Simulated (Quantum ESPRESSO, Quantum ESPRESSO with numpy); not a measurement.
# CdH2 (invented, CdI2 type): polar coupling, polarons and model mobilities, part 2 of 2

Estimate the carrier mobilities of CdH2 (invented, CdI2 type) from masses, dielectric constants, phonons and deformation potentials. The cell was relaxed beforehand at this level; its volume lies 16.4 % under that of the starting entry.

Quantum ESPRESSO 7.5; DFT PBE, scalar-relativistic, plane waves, SG15 norm-conserving pseudopotentials.

So far. Step 5 (Linear response at Γ): The principal values of the ε∞ are 2.64, 7.51 and 7.51. Mean Born charge (rows field, columns displacement), before the sum rule: Cd1 2.07, H2 -1.03 e. Step 6 (Modes, infrared intensities and the static constant): The highest mode in this list at Γ, 962.6 cm⁻¹, is mostly motion of H (100 % of the kinetic energy). The infrared spectrum is led by the line at 291 cm⁻¹ (E_u L_3' I).

## 9. Models fed with these numbers

The masses and dielectric data now enter closed formulas: Feynman's polaron for polar coupling, and, with the potentials and the stiffness, relaxation times for acoustic, polar and impurity scattering.

This step: DFT PBE, scalar-relativistic, plane waves, SG15 norm-conserving pseudopotentials (Quantum ESPRESSO with numpy post-processing).

This step gave:

* electron hydrogenic level: 2.94 meV, effective-mass donor or acceptor, conductivity mass and static constant
* electron bohr radius: 63.5 Å
* hole hydrogenic level: 5.68 meV, effective-mass donor or acceptor, conductivity mass and static constant
* hole bohr radius: 32.9 Å
* Fröhlich estimate of the gap shift: -270 meV, zero-point, weak-coupling estimate
* Wannier exciton binding: 83.2, 1.94 meV, with eps_inf and with eps_static

Parabolic valleys; elastic rates added, polar scattering with in-scattering (Rode's ladder). Electrons at 300 K, model:

```
n = N_ionised (cm^-3)  mobility (cm²/Vs)  |S| (uV/K)  conductivity (S/cm)  power factor (uW/cm K²)
              1.00e15                491        1016               0.0786                   0.0813
              1.00e16                489         818                0.784                    0.525
              1.00e17                480         621                  7.7                     2.97
              1.00e18                440         428                 70.5                     12.9
              1.00e19                337         238                  540                     30.7
              1.00e20                178          72                 2860                     14.6
```

Parabolic valleys; elastic rates added, polar scattering with in-scattering (Rode's ladder). Holes at 300 K, model:

```
n = N_ionised (cm^-3)  mobility (cm²/Vs)  |S| (uV/K)  conductivity (S/cm)  power factor (uW/cm K²)
              1.00e15                263        1178               0.0422                   0.0585
              1.00e16                263         979                0.421                    0.404
              1.00e17                259         782                 4.15                     2.54
              1.00e18                241         588                 38.6                     13.3
              1.00e19                191         397                  307                     48.3
              1.00e20                132         200                 2120                     84.8
```

Isotropic Froehlich model, one effective LO mode; binding, v, w, mass and radius near 0 K, while the mobility takes v and w at 300 K. Polarons, by row:

```
 carrier  Froehlich alpha  alpha hw (meV)  Feynman binding energy (meV)     v     w  model mass v²/w² (band masses)  radius (Å)  Hellwarth mobility at 300 K (cm²/Vs)
electron             1.17             119                           121  3.08  2.79                            1.22        20.4                                   191
    hole             1.49             151                           154  3.12  2.75                            1.29        14.2                                  72.3
```

300 K, model. The mobility by carriers; values in cm²/Vs:

```
carriers (cm^-3)  electron, mobility  hole, mobility
          1.0e15                 491             263
          1.0e16                 489             263
          1.0e17                 480             259
          1.0e18                 440             241
          1.0e19                 337             191
          1.0e20                 178             132
```

Models at n = N_ionised = 1e16 cm^-3; no intervalley or optical deformation scattering. Table of electron mobility by temperature; values in cm²/Vs:

```
temperature (K)  Hellwarth polaron  acoustic  polar optical  impurity  total
            100              1.8e5      7110          2.2e6     1.6e5   5980
            150               5290      3870          44600     2.5e5   3270
            200                965      2520           6350     3.6e5   1680
            300                191      1370            836     6.1e5    489
            400               88.7       889            281     8.8e5    205
            500               56.8       636            140     1.2e6    112
            700               34.5       384           62.1     1.8e6   52.7
```

Models at n = N_ionised = 1e16 cm^-3; no intervalley or optical deformation scattering. Hole mobility against temperature; values in cm²/Vs:

```
temperature (K)  Hellwarth polaron  acoustic  polar optical  impurity  total
            100              69400      7230          8.7e5     94900   5650
            150               2010      3940          18100     1.6e5   2890
            200                366      2560           2580     2.3e5   1190
            300               72.3      1390            339     3.8e5    263
            400               33.6       904            114     5.5e5   98.9
            500               21.5       647             57     7.4e5   51.6
            700               13.1       390           25.2     1.2e6   23.5
```

Formulas: α = (e²/4πε₀ħ)(1/ε∞ − 1/ε₀)√(m/2ħω) with the density-of-states mass of one valley; Feynman's variational v and w at temperature (Ōsaka), with Hellwarth's mobility on the conductivity mass; acoustic rate ∝ D² kT g(E)/C; Brooks–Herring impurities; elastic rates added at each energy, and the polar term solved with its in-scattering on Rode's ladder of energies E ± ħω; hydrogenic level 13.6 eV · m/ε₀² on the conductivity mass. The relaxation-time rows were computed again from the same inputs, since a first pass had left out the in-scattering and read low.

The models took:

| Quantity | Value |
| --- | --- |
| masses from | DFT PBE, scalar-relativistic, plane waves, SG15 norm-conserving pseudopotentials  |
| coupling from | DFT PBE, scalar-relativistic, plane waves, SG15 norm-conserving pseudopotentials  |
| ε∞ | 5.885  |
| ε static | 38.58  |
| LO energy | 101.2 meV, effective (Hellwarth-Biaggio B) |
| longitudinal modulus | 45.4 GPa |
| potential reference | deepest semicore band  |
| electron DOS mass | 0.493 m_e, one valley and band |
| electron conductivity mass | 0.321 m_e |
| electron valleys or bands | 2  |
| electron deformation potential | 4.27 eV (0.5 at least) |
| hole DOS mass | 0.794 m_e, one valley and band |
| hole conductivity mass | 0.621 m_e |
| hole valleys or bands | 6  |
| hole deformation potential | 2.13 eV (0.5 at least) |

## 10. Outcome

| Quantity | Value |
| --- | --- |
| electron polaron | α = 1.17, binding 121 meV, Hellwarth mobility (polar modes) 191 cm²/Vs at 300 K |
| hole polaron | α = 1.49, binding 154 meV, Hellwarth mobility (polar modes) 72.3 cm²/Vs at 300 K |
| electron mobility, model, 300 K, 1e17 cm⁻³ | 480 cm²/Vs |
| hole mobility, model, 300 K, 1e17 cm⁻³ | 259 cm²/Vs |
| electron hydrogenic level | 2.94 meV, effective-mass donor or acceptor, conductivity mass and static constant |
| electron bohr radius | 63.5 Å |
| hole hydrogenic level | 5.68 meV, effective-mass donor or acceptor, conductivity mass and static constant |
| hole bohr radius | 32.9 Å |
| Fröhlich estimate of the gap shift | -270 meV, zero-point, weak-coupling estimate |
| Wannier exciton binding | 83.2, 1.94 meV, with eps_inf and with eps_static |

In words: The relaxation-time mobilities include in-scattering, computed again from the inputs after a first pass without it. Both carriers couple with intermediate strength, and form large polarons of raised mass. The continuum model cannot tell whether a carrier traps itself on a few atoms, as holes do in many halides and oxides. Two models stand side by side: the polaron model dresses the carrier and counts polar modes alone, while the relaxation-time model keeps the bare mass and adds acoustic and impurity scattering, so their mobilities need not agree. Hellwarth's formula also reads low where kT is well under the phonon energy, by about 3kT/2ħω. For electrons at 300 K and 1e16 cm⁻³ the polar optical scattering limits the model's mobility. For holes at 300 K and 1e16 cm⁻³ the polar optical scattering limits the model's mobility. The masses differ strongly by direction, which one averaged mobility hides. These are closed-form models on parabolic, isotropic bands, good for trends. They leave out intervalley, optical deformation and piezoelectric scattering, so where polar coupling is weak the mobilities can be several times too high, for holes up to ten times. Semilocal functionals usually give gaps that are too small, and light masses that are too light along with them. Spin–orbit coupling is left out, which can shift and split bands of the heavier elements. The structure was built on a prototype and is not known to exist; its stability against other structures was not tested.

Wall times in the study that this comes from, which may hold more runs than are used here (PBE, CdH2, 3 atoms, cutoff 60 Ry), on shared hosts:

| program | run | k-mesh | hardware | runs | wall time |
| --- | --- | --- | --- | --- | --- |
| Quantum ESPRESSO's pw.x | SCF | 9×9×4 | 4 MPI ranks of Arm Neoverse V1 | 1 | 6.6 s |
| Quantum ESPRESSO's pw.x | bands at fixed density | – | 4 MPI ranks of Arm Neoverse V1 | 1 | 11 s |
| Quantum ESPRESSO's ph.x | phonons by linear response | 9×9×4 | 4 MPI ranks of Arm Neoverse V1 | 1 | 2.6 min |
| Quantum ESPRESSO's dynmat.x | zone-centre modes, IR and Raman | 9×9×4 | 1 thread of Arm Neoverse V1 | 3 | 0.45 to 0.46 s each |

Each time is that of one step. Some steps read the files of earlier runs, which need not all be listed here.

[Launcher and loader lines and one remark on files are left out of these logs.]

[Logs are printed without paths, hosts, clocks, repeated set-up lines and the standing remarks that a program may print on its own settings, such as how far it seeks lower states.]

[Hosts, paths, dates, database ids (printed as entryN), source tags and the programs' standing remarks are cut or masked in the printed files.]
